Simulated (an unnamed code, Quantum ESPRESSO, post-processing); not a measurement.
# 1T-GeS2, layer by layer, part 8 of 8

Aim: screening, gap and ionisation potential of 1T-GeS2 against the number of layers.

Quantum ESPRESSO 7.5; plane-wave DFT, RPBE, GBRV ultrasoft pseudopotentials made under PBE; geometry by the unnamed code with PAW datasets.

So far. Step 14 (Band structure, 2 layers: no field): Along this path the valence top lies between Γ and M and the conduction bottom at M. Step 20 (Potential by pp.x, 3 layers): The slope in the vacuum is 0.100 eV/Å for an applied 0.10 V/Å, as it should be.

**21. Bands along a path, 3 layers: no field**

File n3.f0.bands.in:

```
&control
  prefix = 'n3.f0.bands'
  outdir = './out'
  pseudo_dir = './pseudo'
  calculation = 'bands'
  tefield = .true.
  dipfield = .true.
/
&system
  ibrav = 0
  nat = 9
  ntyp = 2
  ecutwfc = 40
  ecutrho = 200
  input_dft = 'rpbe'
  occupations = 'smearing'
  smearing = 'fd'
  degauss = 0.004
  edir = 3
  emaxpos = 0.97
  eopreg = 0.04
  eamp = 0.0
  nbnd = 43
/
&electrons
  conv_thr = 1e-07
  mixing_beta = 0.4
  electron_maxstep = 120
  mixing_mode = 'local-TF'
/
ATOMIC_SPECIES
  S   32.0600  s_pbe_v1.4.uspp.F.UPF
  Ge  72.6300  ge_pbe_v1.4.uspp.F.UPF
CELL_PARAMETERS angstrom
  3.41454776072662 -0.00000000000000 -0.00000000000000
  -1.70727388036331 2.95708510322452 0.00000000000000
  -0.00000000000000 0.00000000000000 28.96656314600000
ATOMIC_POSITIONS crystal
  S   0.666666666667 0.333333333333 0.252953505641
  Ge  -0.000000000000 -0.000000000000 0.301207661401
  S   0.333333333333 0.666666666667 0.349387685393
  S   0.666666666667 0.333333333333 0.451841645402
  Ge  0.000000000000 0.000000000000 0.500007050108
  S   0.333333333333 0.666666666667 0.548172511586
  S   0.666666666667 0.333333333333 0.650605194561
  Ge  0.000000000000 0.000000000000 0.698785294267
  S   0.333333333333 0.666666666667 0.747039451641
K_POINTS crystal_b
4
  0.0000000000 0.0000000000 0.0000000000 12
  0.5000000000 0.0000000000 0.0000000000 12
  0.3333333333 0.3333333333 0.0000000000 12
  0.0000000000 0.0000000000 0.0000000000 1
```

Run with:

```
$ cp -r out/n3.f0.save out/n3.f0.bands.save
$ cp out/n3.f0.xml out/n3.f0.bands.xml
$ OMP_NUM_THREADS=1 mpirun -n 4 pw.x -nk 4 -in n3.f0.bands.in > n3.f0.bands.out
```

What it wrote:

```text
[banner, memory and clock lines left out]
Program PWSCF v.7.5 starts

          URL

     Presently no symmetry can be used with electric field

     IMPORTANT: XC functional enforced from input :
     Exchange-correlation= RPBE
                           (   1   4  44   4   0   0   0)
     Any further DFT definition will be discarded
     Please, verify this is what you really want

     Atomic positions and unit cell read from directory:
     ./out/n3.f0.bands.save/

     G-vector sticks info

     bravais-lattice index     =            0
     lattice parameter (alat)  =       6.4526  a.u.
     unit-cell volume          =    1973.7429 (a.u.)^3
     number of atoms/cell      =            9
     number of atomic types    =            2
     number of electrons       =        78.00
     number of Kohn-Sham states=           43
     kinetic-energy cutoff     =      40.0000  Ry
     charge density cutoff     =     200.0000  Ry
     Exchange-correlation= RPBE
                           (   1   4  44   4   0   0   0)

     celldm(1)=   6.452560  celldm(2)=   0.000000  celldm(3)=   0.000000
     celldm(4)=   0.000000  celldm(5)=   0.000000  celldm(6)=   0.000000

     crystal axes: (cart. coord. in units of alat)
               a(1) = (   1.000000  -0.000000  -0.000000 )
               a(2) = (  -0.500000   0.866025   0.000000 )
               a(3) = (  -0.000000   0.000000   8.483280 )

     reciprocal axes: (cart. coord. in units 2 pi/alat)
               b(1) = (  1.000000  0.577350  0.000000 )
               b(2) = (  0.000000  1.154701  0.000000 )
               b(3) = (  0.000000  0.000000  0.117879 )

     PseudoPot. # 1 for S  read from file:
     ./pseudo/s_pbe_v1.4.uspp.F.UPF
     Pseudo is Ultrasoft + core correction, Zval =  6.0
     Generated by new atomic code, or converted to UPF format
     Using radial grid of  907 points,  6 beta functions with:
                l(1) =   0
                l(2) =   0
                l(3) =   1
                l(4) =   1
                l(5) =   2
                l(6) =   2
     Q(r) pseudized with  8 coefficients,  rinner =    1.300   1.300   1.300
                                                       1.300   1.300

     PseudoPot. # 2 for Ge read from file:
     ./pseudo/ge_pbe_v1.4.uspp.F.UPF
     Pseudo is Ultrasoft + core correction, Zval = 14.0
     Generated by new atomic code, or converted to UPF format
     Using radial grid of  873 points,  6 beta functions with:
                l(1) =   0
                l(2) =   0
                l(3) =   1
                l(4) =   1
                l(5) =   2
                l(6) =   2
     Q(r) pseudized with  8 coefficients,  rinner =    1.400   1.400   1.400
                                                       1.400   1.400

     atomic species   valence    mass     pseudopotential
     S                 6.00    32.06000     S ( 1.00)
     Ge               14.00    72.63000     Ge( 1.00)

     No symmetry found

   Cartesian axes

     site n.     atom                  positions (alat units)
         1        S      tau(   1) = (   0.5000000   0.2886751   2.1458753  )
         2        Ge     tau(   2) = (   0.0000000   0.0000000   2.5552288  )
         3        S      tau(   3) = (  -0.0000000   0.5773503   2.9639534  )
         4        S      tau(   4) = (   0.5000000   0.2886751   3.8330990  )
         5        Ge     tau(   5) = (   0.0000000   0.0000000   4.2416996  )
         6        S      tau(   6) = (  -0.0000000   0.5773503   4.6503007  )
         7        S      tau(   7) = (   0.5000000   0.2886751   5.5192657  )
         8        Ge     tau(   8) = (   0.0000000   0.0000000   5.9279910  )
         9        S      tau(   9) = (  -0.0000000   0.5773503   6.3373445  )

     number of k points=    37  Fermi-Dirac smearing, width (Ry)=  0.0040
                       cart. coord. in units 2pi/alat
        k(    1) = (   0.0000000   0.0000000   0.0000000), wk =   0.0540541
        k(    2) = (   0.0416667   0.0240563   0.0000000), wk =   0.0540541
        k(    3) = (   0.0833333   0.0481125   0.0000000), wk =   0.0540541
        k(    4) = (   0.1250000   0.0721688   0.0000000), wk =   0.0540541
        k(    5) = (   0.1666667   0.0962250   0.0000000), wk =   0.0540541
        k(    6) = (   0.2083333   0.1202813   0.0000000), wk =   0.0540541
        k(    7) = (   0.2500000   0.1443376   0.0000000), wk =   0.0540541
        k(    8) = (   0.2916667   0.1683938   0.0000000), wk =   0.0540541
        k(    9) = (   0.3333333   0.1924501   0.0000000), wk =   0.0540541
        k(   10) = (   0.3750000   0.2165064   0.0000000), wk =   0.0540541
        k(   11) = (   0.4166667   0.2405626   0.0000000), wk =   0.0540541
        k(   12) = (   0.4583333   0.2646189   0.0000000), wk =   0.0540541
        k(   13) = (   0.5000000   0.2886751   0.0000000), wk =   0.0540541
        k(   14) = (   0.4861111   0.3127314   0.0000000), wk =   0.0540541
        k(   15) = (   0.4722222   0.3367877   0.0000000), wk =   0.0540541
        k(   16) = (   0.4583333   0.3608439   0.0000000), wk =   0.0540541
        k(   17) = (   0.4444444   0.3849002   0.0000000), wk =   0.0540541
        k(   18) = (   0.4305556   0.4089564   0.0000000), wk =   0.0540541
        k(   19) = (   0.4166667   0.4330127   0.0000000), wk =   0.0540541
        k(   20) = (   0.4027778   0.4570690   0.0000000), wk =   0.0540541
        k(   21) = (   0.3888889   0.4811252   0.0000000), wk =   0.0540541
        k(   22) = (   0.3750000   0.5051815   0.0000000), wk =   0.0540541
        k(   23) = (   0.3611111   0.5292377   0.0000000), wk =   0.0540541
        k(   24) = (   0.3472222   0.5532940   0.0000000), wk =   0.0540541
        k(   25) = (   0.3333333   0.5773503   0.0000000), wk =   0.0540541
        k(   26) = (   0.3055556   0.5292377   0.0000000), wk =   0.0540541
        k(   27) = (   0.2777778   0.4811252   0.0000000), wk =   0.0540541
        k(   28) = (   0.2500000   0.4330127   0.0000000), wk =   0.0540541
        k(   29) = (   0.2222222   0.3849002   0.0000000), wk =   0.0540541
        k(   30) = (   0.1944444   0.3367877   0.0000000), wk =   0.0540541
        k(   31) = (   0.1666667   0.2886751   0.0000000), wk =   0.0540541
        k(   32) = (   0.1388889   0.2405626   0.0000000), wk =   0.0540541
        k(   33) = (   0.1111111   0.1924501   0.0000000), wk =   0.0540541
        k(   34) = (   0.0833333   0.1443376   0.0000000), wk =   0.0540541
        k(   35) = (   0.0555556   0.0962250   0.0000000), wk =   0.0540541
        k(   36) = (   0.0277778   0.0481125   0.0000000), wk =   0.0540541
        k(   37) = (   0.0000000   0.0000000   0.0000000), wk =   0.0540541

[...]
-3.5227  -3.3630  -3.2263  -2.8877  -2.7461  -2.6118  -1.9411  -1.8393
    -1.8015  -0.0967   0.1895   0.3576   0.5547   0.7121   0.9087   3.3289
     3.5635   3.7681   7.0859

          k = 0.3750 0.5052 0.0000 (  8402 PWs)   bands (ev):

   -22.9889 -22.9829 -22.9828 -22.9752 -22.9691 -22.9691 -22.9473 -22.9417
   -22.9416 -22.9383 -22.9328 -22.9327 -22.9278 -22.9216 -22.9215 -10.3966
   -10.3563 -10.3417 -10.0986 -10.0673 -10.0665  -6.9109  -6.8862  -6.8846
    -3.4030  -3.2412  -3.1019  -3.0138  -2.8554  -2.7076  -2.1875  -2.0637
    -1.9835  -0.1167   0.2003   0.3327   0.5696   0.7082   0.9042   3.3109
     3.6087   3.8849   7.0258

          k = 0.3611 0.5292 0.0000 (  8414 PWs)   bands (ev):

   -22.9866 -22.9805 -22.9805 -22.9775 -22.9715 -22.9714 -22.9456 -22.9400
   -22.9399 -22.9398 -22.9342 -22.9341 -22.9280 -22.9218 -22.9217 -10.3197
   -10.2833 -10.2723 -10.0947 -10.0642 -10.0640  -6.9757  -6.9467  -6.9403
    -3.2788  -3.1149  -3.0922  -2.9694  -2.9222  -2.7649  -2.4180  -2.2845
    -2.1821  -0.0900   0.1931   0.3334   0.5599   0.7242   0.8872   3.2827
     3.6242   3.9560   7.0127

          k = 0.3472 0.5533 0.0000 (  8432 PWs)   bands (ev):

   -22.9843 -22.9799 -22.9782 -22.9782 -22.9738 -22.9737 -22.9440 -22.9412
   -22.9384 -22.9383 -22.9356 -22.9355 -22.9281 -22.9219 -22.9218 -10.2430
   -10.2118 -10.2049 -10.1161 -10.0837 -10.0836  -7.0225  -6.9903  -6.9804
    -3.1675  -3.1307  -2.9930  -2.9502  -2.8391  -2.7861  -2.6075  -2.4759
    -2.3692  -0.0289   0.1394   0.3797   0.5170   0.7629   0.8564   3.2592
     3.6248   3.9898   7.0459

          k = 0.3333 0.5774 0.0000 (  8436 PWs)   bands (ev):

   -22.9821 -22.9821 -22.9761 -22.9760 -22.9759 -22.9759 -22.9426 -22.9426
   -22.9370 -22.9369 -22.9369 -22.9369 -22.9282 -22.9219 -22.9219 -10.1702
   -10.1701 -10.1571 -10.1570 -10.1161 -10.1161  -7.0399  -7.0067  -6.9957
    -3.1262  -3.1262  -2.9431  -2.9431  -2.7772  -2.7772  -2.6912  -2.5665
    -2.4676   0.0559   0.0559   0.4499   0.4499   0.8119   0.8119   3.2500
     3.6229   3.9983   7.1184

          k = 0.3056 0.5292 0.0000 (  8422 PWs)   bands (ev):

   -22.9860 -22.9800 -22.9799 -22.9780 -22.9719 -22.9719 -22.9451 -22.9404
   -22.9395 -22.9394 -22.9348 -22.9348 -22.9279 -22.9217 -22.9217 -10.3795
   -10.3408 -10.3281 -10.0500 -10.0186 -10.0178  -6.9612  -6.9305  -6.9224
    -3.3154  -3.1618  -3.0169  -3.0038  -2.8297  -2.6863  -2.4659  -2.3288
    -2.2123  -0.1514   0.2119   0.3281   0.5820   0.7158   0.9076   3.2905
     3.6414   3.9846   6.9075

          k = 0.2778 0.4811 0.0000 (  8392 PWs)   bands (ev):

   -22.9890 -22.9830 -22.9829 -22.9745 -22.9685 -22.9684 -22.9472 -22.9416
   -22.9415 -22.9396 -22.9339 -22.9338 -22.9274 -22.9213 -22.9212 -10.7055
   -10.6566 -10.6338  -9.9932  -9.9485  -9.9345  -6.7271  -6.6999  -6.6959
    -3.4747  -3.3408  -3.2182  -2.7906  -2.6438  -2.5464  -2.0859  -1.9442
    -1.8196  -0.3474   0.0415   0.4722   0.5425   0.8250   0.9691   3.4037
     3.7033   3.9760   6.7179

          k = 0.2500 0.4330 0.0000 (  8366 PWs)   bands (ev):

   -22.9907 -22.9847 -22.9846 -22.9717 -22.9657 -22.9656 -22.9487 -22.9430
   -22.9430 -22.9397 -22.9340 -22.9339 -22.9273 -22.9212 -22.9211 -11.0988
   -11.0429 -11.0128 -10.0078  -9.9426  -9.9085  -6.3688  -6.3423  -6.3394
    -3.4762  -3.3663  -3.2660  -2.5166  -2.4298  -2.4264  -1.6661  -1.5231
    -1.3917  -0.4431  -0.1142   0.3086   0.7856   0.9643   0.9762   3.5614
     3.7955   3.9876   6.6315

          k = 0.2222 0.3849 0.0000 (  8397 PWs)   bands (ev):

   -22.9911 -22.9851 -22.9851 -22.9697 -22.9637 -22.9636 -22.9496 -22.9438
   -22.9438 -22.9404 -22.9346 -22.9346 -22.9281 -22.9220 -22.9220 -11.5136
   -11.4533 -11.4186 -10.0918 -10.0052  -9.9498  -5.9322  -5.9010  -5.8943
    -3.3041  -3.2187  -3.1383  -2.3727  -2.2431  -2.2281  -1.2355  -1.0910
    -0.9495  -0.3680  -0.1498   0.2043   0.8992   1.0242   1.0559   3.7332
     3.8963   4.0127   6.6639

          k = 0.1944 0.3368 0.0000 (  8435 PWs)   bands (ev):

   -22.9903 -22.9843 -22.9842 -22.9686 -22.9626 -22.9625 -22.9497 -22.9439
   -22.9439 -22.9413 -22.9354 -22.9353 -22.9300 -22.9240 -22.9239 -11.9179
   -11.8549 -11.8175 -10.2311 -10.1253 -10.0504  -5.4770  -5.4262  -5.4025
    -2.9709  -2.9096  -2.8398  -2.3445  -2.1029  -1.9632  -0.8211  -0.6696
    -0.5117  -0.1291  -0.0211   0.2181   0.8076   1.0890   1.1836   3.8994
     3.9936   4.0465   6.7676

          k = 0.1667 0.2887 0.0000 (  8487 PWs)   bands (ev):

   -22.9884 -22.9825 -22.9824 -22.9684 -22.9624 -22.9624 -22.9491 -22.9434
   -22.9433 -22.9421 -22.9362 -22.9361 -22.9328 -22.9268 -22.9267 -12.2910
   -12.2264 -12.1875 -10.4032 -10.2819 -10.1912  -5.0807  -4.9802  -4.9133
    -2.5066  -2.4837  -2.3913  -2.2098  -1.9471  -1.7210  -0.4603  -0.2813
    -0.0968   0.2016   0.2382   0.3707   0.7128   1.0755   1.2864   4.0536
     4.0910   4.0989   6.8251

          k = 0.1389 0.2406 0.0000 (  8475 PWs)   bands (ev):

   -22.9859 -22.9800 -22.9799 -22.9691 -22.9632 -22.9632 -22.9481 -22.9427
   -22.9423 -22.9422 -22.9368 -22.9367 -22.9361 -22.9301 -22.9301 -12.6201
   -12.5546 -12.5148 -10.5851 -10.4521 -10.3493  -4.8199  -4.6352  -4.4887
    -2.0441  -1.9597  -1.8228  -1.7870  -1.6541  -1.4399  -0.2156   0.0480
     0.2771   0.5308   0.5447   0.6204   0.7098   1.0491   1.3304   4.1653
     4.2019   4.2223   6.7381

          k = 0.1111 0.1925 0.0000 (  8495 PWs)   bands (ev):

   -22.9831 -22.9773 -22.9772 -22.9706 -22.9648 -22.9647 -22.9466 -22.9434
   -22.9408 -22.9407 -22.9393 -22.9373 -22.9373 -22.9333 -22.9332 -12.8970
   -12.8309 -12.7906 -10.7570 -10.6156 -10.5041  -4.7109  -4.4328  -4.1832
    -1.5122  -1.3921  -1.1726  -1.1717  -1.1351  -1.0340  -0.1328   0.2807
     0.5905   0.7396   0.8294   0.8928   0.9001   1.0684   1.3335   4.2863
     4.3296   4.3658   6.5563

          k = 0.0833 0.1443 0.0000 (  8499 PWs)   bands (ev):

   -22.9805 -22.9747 -22.9746 -22.9726 -22.9668 -22.9667 -22.9451 -22.9445
   -22.9413 -22.9392 -22.9391 -22.9383 -22.9383 -22.9354 -22.9353 -13.1165
   -13.0501 -13.0095 -10.9040 -10.7569 -10.6393  -4.7003  -4.3498  -4.0066
    -0.8495  -0.8050  -0.5627  -0.5066  -0.4875  -0.4360  -0.0951   0.3928
     0.8275   0.9262   1.0109   1.1058   1.1172   1.1832   1.3241   4.4212
     4.4309   4.4319   6.3541

          k = 0.0556 0.0962 0.0000 (  8497 PWs)   bands (ev):

   -22.9784 -22.9746 -22.9726 -22.9726 -22.9688 -22.9688 -22.9461 -22.9437
   -22.9421 -22.9398 -22.9397 -22.9378 -22.9377 -22.9362 -22.9361 -13.2752
   -13.2086 -13.1678 -11.0158 -10.8648 -10.7434  -4.7277  -4.3318  -3.9239
    -0.4542  -0.1593   0.0293   0.0324   0.1749   0.2099   0.2786   0.4539
     0.9822   1.0867   1.1315   1.2075   1.2562   1.3018   1.3380   4.2576
     4.4021   4.5229   6.1299

          k = 0.0278 0.0481 0.0000 (  8533 PWs)   bands (ev):

   -22.9770 -22.9760 -22.9713 -22.9712 -22.9703 -22.9702 -22.9472 -22.9427
   -22.9423 -22.9410 -22.9409 -22.9368 -22.9367 -22.9364 -22.9363 -13.3712
   -13.3045 -13.2636 -11.0853 -10.9323 -10.8088  -4.7560  -4.3361  -3.8924
    -0.4322   0.2260   0.5943   0.6033   0.6575   0.7099   0.7401   0.7482
     1.0520   1.2042   1.2125   1.2345   1.2931   1.3355   1.3366   3.9164
     4.2098   4.4898   5.8021

          k = 0.0000 0.0000 0.0000 (  8511 PWs)   bands (ev):

   -22.9766 -22.9766 -22.9708 -22.9708 -22.9708 -22.9708 -22.9476 -22.9423
   -22.9423 -22.9414 -22.9413 -22.9364 -22.9364 -22.9364 -22.9364 -13.4033
   -13.3365 -13.2957 -11.1089 -10.9552 -10.8310  -4.7672  -4.3398  -3.8848
    -0.4389   0.2684   0.8908   0.8908   0.9288   0.9288   0.9449   0.9449
     1.0345   1.2181   1.2181   1.2729   1.2729   1.2975   1.2975   3.7259
     4.0840   4.4335   5.6302

     XML data file, pseudopotentials, collected wavefunctions

Note: The following floating-point exceptions are signalling: IEEE_UNDERFLOW_FLAG
Note: The following floating-point exceptions are signalling: IEEE_UNDERFLOW_FLAG
Note: The following floating-point exceptions are signalling: IEEE_UNDERFLOW_FLAG
Note: The following floating-point exceptions are signalling: IEEE_UNDERFLOW_FLAG
[key lines of the parts left out:]
Dipole field         -0.0000 Ry au,
```

This step gave:

| Property | Result |
| --- | --- |
| dipole along the normal | 0 e·Å |
| valence top, on the run's zero | 1.506 eV |
| conduction bottom, on the run's zero | 2.278 eV |
| gap by band count | 0.7726 eV |

Band numbers count within the set of bands kept for display. The electronic bands at the labelled points (eV, zero at the highest filled level of the SCF mesh; v1 is the highest filled band, c1 the lowest empty one):

```
  point     v4     v3     v2     v1    c1    c2    c3    c4
      Γ  -0.23  -0.23  -0.21  -0.21  2.22  2.58  2.93  4.12
halfway  -0.40  -0.27  -0.17  -0.10  1.91  2.12  2.29  5.07
      M  -0.90  -0.62  -0.50  -0.40  0.77  0.81  0.98  4.70
halfway  -1.09  -0.97  -0.78  -0.62  1.76  1.83  1.89  5.61
      K  -1.06  -1.06  -0.69  -0.69  1.74  2.12  2.49  5.61
halfway  -1.14  -0.79  -0.43  -0.22  2.55  2.59  2.59  5.32
      Γ  -0.23  -0.23  -0.21  -0.21  2.22  2.58  2.93  4.12
```

Along this path the valence top lies between Γ and M and the conduction bottom at M.

**22. Polarisability from the dipole between 0 and 0.1 V/A, 3 layers**

Numbers from this step:

```
change of slope in the vacuum : 0.09999 eV/Å
polarisability a cell         : 11.76 Å³
sheet polarisability 4πα/A    : 14.63 Å
```

Table of change of the potential energy, second field less first by z:

```
z (Å)  change of the potential energy, second field less first (eV)
    0                                                        -0.358
    1                                                        -0.616
    2                                                        -0.516
    3                                                        -0.416
    4                                                        -0.316
    5                                                        -0.218
    6                                                        -0.132
    7                                                       -0.0914
    8                                                       -0.0863
    9                                                       -0.0779
   10                                                       -0.0753
   11                                                       -0.0616
   12                                                       -0.0254
   13                                                      -0.00631
   14                                                      -0.00433
   15                                                       0.00444
   16                                                       0.00660
   17                                                        0.0267
   18                                                        0.0625
   19                                                        0.0752
   20                                                        0.0779
   21                                                        0.0859
   22                                                        0.0914
   23                                                         0.134
   24                                                         0.222
   25                                                         0.320
   26                                                         0.420
   27                                                         0.520
   28                                                         0.620
```

**23. The series side by side**

All levels:

```
   level  sheet polarisability (Å)  gap without a field (eV)  vacuum over the valence top of the mesh (eV)
 1 layer                     4.709                    0.8345                                         6.415
2 layers                     9.665                    0.7687                                         6.322
3 layers                     14.63                    0.7726                                         6.314
```

**24. By hand**

From 2 to 3 layers, over the growth of the distance between the outermost mean planes: (14.634 − 9.665) Å / 5.775 Å = 0.860 = 1 − 1/ε, so ε = 7.2.

**25. What came out**

* 4πα/A of 1 layer: 4.71 Å
* gap along the path, 1 layer: 0.83 eV
* Kohn-Sham ionisation potential, 1 layer: 6.41 eV
* 4πα/A of 2 layers: 9.67 Å
* gap along the path, 2 layers: 0.77 eV
* Kohn-Sham ionisation potential, 2 layers: 6.32 eV
* 4πα/A of 3 layers: 14.63 Å
* gap along the path, 3 layers: 0.77 eV
* Kohn-Sham ionisation potential, 3 layers: 6.31 eV

In words: The sheet polarisability 4πα/A grows as 4.71, 9.67 and 14.63 Å for 1, 2 and 3 layers (RPBE, GBRV ultrasoft (made under PBE)). The last layer adds 5.77 Å between the outermost mean planes and 4.97 Å of 4πα/A; 1 − 1/ε = 0.860 gives ε = 7.2 along the normal for the stacked crystal at this spacing. The gap runs 0.83, 0.77 and 0.77 eV. The single layer was relaxed under plain PBE (a = 3.445 Å), the stacks with a dispersion correction (a = 3.415 Å for two layers), so the first step mixes stacking with a strain of -0.9 %. The nearest atoms of neighbouring layers lie 3.56 Å apart. With 1 − 1/ε so near one, ε is touchy: 0.1 Å more spacing would give ε = 6.5. One stacking was chosen. The ions are clamped in the field. Semilocal gaps are too small and shrink less with thickness than quasiparticle gaps, which also feel the screening by neighbours. Spin-orbit coupling is left out; depending on the atoms that carry the levels of interest, it can split and shift them by some tens of meV.

[Logs are printed without paths, hosts, clocks, repeated set-up lines and the standing remarks that a program may print on its own settings, such as how far it seeks lower states.]

[Hosts, paths, dates, database ids (printed as entryN), source tags and the programs' standing remarks are cut or masked in the printed files.]

[Maps of the electrostatic potential energy from the unnamed code leave out the sawtooth potential of an applied field or a dipole correction, so their vacuum need not be flat; planar profiles and work functions include it.]
